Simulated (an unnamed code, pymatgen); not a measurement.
**From a powder pattern to the unit cell**

The list is the powder pattern of one crystalline phase, taken with Cu Kα1 X-rays, λ = 1.54056 Å. It contains Cu and Cr. Its calculated density is 7.82 g/cm³.

The pattern is calculated, not measured: kinematic powder X-ray diffraction, neutral independent atoms without anomalous dispersion, Lorentz-polarisation factor of an unpolarised beam without monochromator (pymatgen; isotropic B of 1.58 Å² (Cu) and 1.56 Å² (Cr)). In this Laue class inequivalent planes fall at the same angle; a line is named by one strong member, which may differ between radiations. Listed are the 25 strongest lines between 0° and 150°.

2θ in degrees (relative intensity): 13.351 (4.3), 26.888 (1.0), 40.821 (43), 41.849 (1.0), 44.121 (100), 50.447 (62), 55.420 (0.1), 59.891 (0.6), 71.793 (16), 76.426 (12), 78.014 (0.2), 82.727 (0.2), 86.031 (7.8), 88.453 (2.4), 90.490 (13), 92.718 (6.2), 97.383 (5.4), 101.405 (0.1), 103.185 (0.1), 105.286 (0.1), 116.926 (4.0), 125.412 (3.9), 134.114 (4.1), 137.586 (8.5), 144.362 (10)

Find the lattice, the cell and the symmetry.

The lines index on hexagonal axes, where 1/d² = 4(h² + hk + k²)/(3a²) + l²/c². Least squares over the listed lines gives 4/(3a²) = 0.214971 and 1/c² = 0.022776 Å⁻².

| 2θ (°) | 1/d² obs | hkl | 1/d² calc |
| --- | --- | --- | --- |
| 13.351 | 0.02278 | 001 | 0.02278 |
| 26.888 | 0.09110 | 002 | 0.09110 |
| 40.821 | 0.20498 | 003 | 0.20499 |
| 41.849 | 0.21497 | 100 | 0.21497 |
| 44.121 | 0.23775 | 101 | 0.23775 |
| 50.447 | 0.30608 | 012 | 0.30608 |
| 55.420 | 0.36442 | 004 | 0.36442 |
| 59.891 | 0.41996 | 103 | 0.41996 |
| 71.793 | 0.57940 | 104 | 0.57939 |
| 76.426 | 0.64492 | 110 | 0.64491 |
| 78.014 | 0.66769 | 111 | 0.66769 |
| 82.727 | 0.73602 | 112 | 0.73602 |
| 86.031 | 0.78437 | 015 | 0.78438 |
| 88.453 | 0.81995 | 006 | 0.81994 |
| 90.490 | 0.84991 | 113 | 0.84990 |
| 92.718 | 0.88266 | 021 | 0.88266 |
| 97.383 | 0.95099 | 202 | 0.95099 |
| 101.405 | 1.00934 | 114 | 1.00933 |

(The table shows the first 18 lines; the rest index alike.) Cell: a = 2.4905 Å, c = 6.6261 Å; volume 35.6 Å³.

In the true structure no condition holds for general hkl: the lattice is primitive. The space group sets no further condition on zones or rows. Absences alone leave P3, P-3, P312, P321, P3m1, P31m, P-31m, P-3m1, P6, P-6, P6/m, P622, P6mm, P-6m2, P-62m and P6/mmm; intensities must choose among them.

The cell's mass is ρV/1.6605 = 168 u, which 1 × Cr2Cu (167.54 u each) matches.

The structure behind the pattern is Cr2Cu in P-3m1 (no. 164):

| site | atom | x | y | z |
| --- | --- | --- | --- | --- |
| 1a | Cu | 0 | 0 | 0 |
| 2d | Cr | 2/3 | 1/3 | 0.3336 |

The structure is made up (other elements in a known structure type) and was relaxed with DFT (PBE) in that symmetry; it need not be stable.

Measured cost of the runs behind these results (Cr2Cu), all on 4 threads of Intel Xeon Platinum 8375C at 2.90GHz (Ice Lake), shared host:

| program | run | level | atoms | k-mesh | cutoff | wall time |
| --- | --- | --- | --- | --- | --- | --- |
| pymatgen | X-ray powder pattern | – | – | – | – | 1.1 s |
| unnamed code | cell relaxation | PBE, spin-polarised | 3 | 12×12×5 | 420 eV | 21 s |

[A formula made up here can match a known compound.]
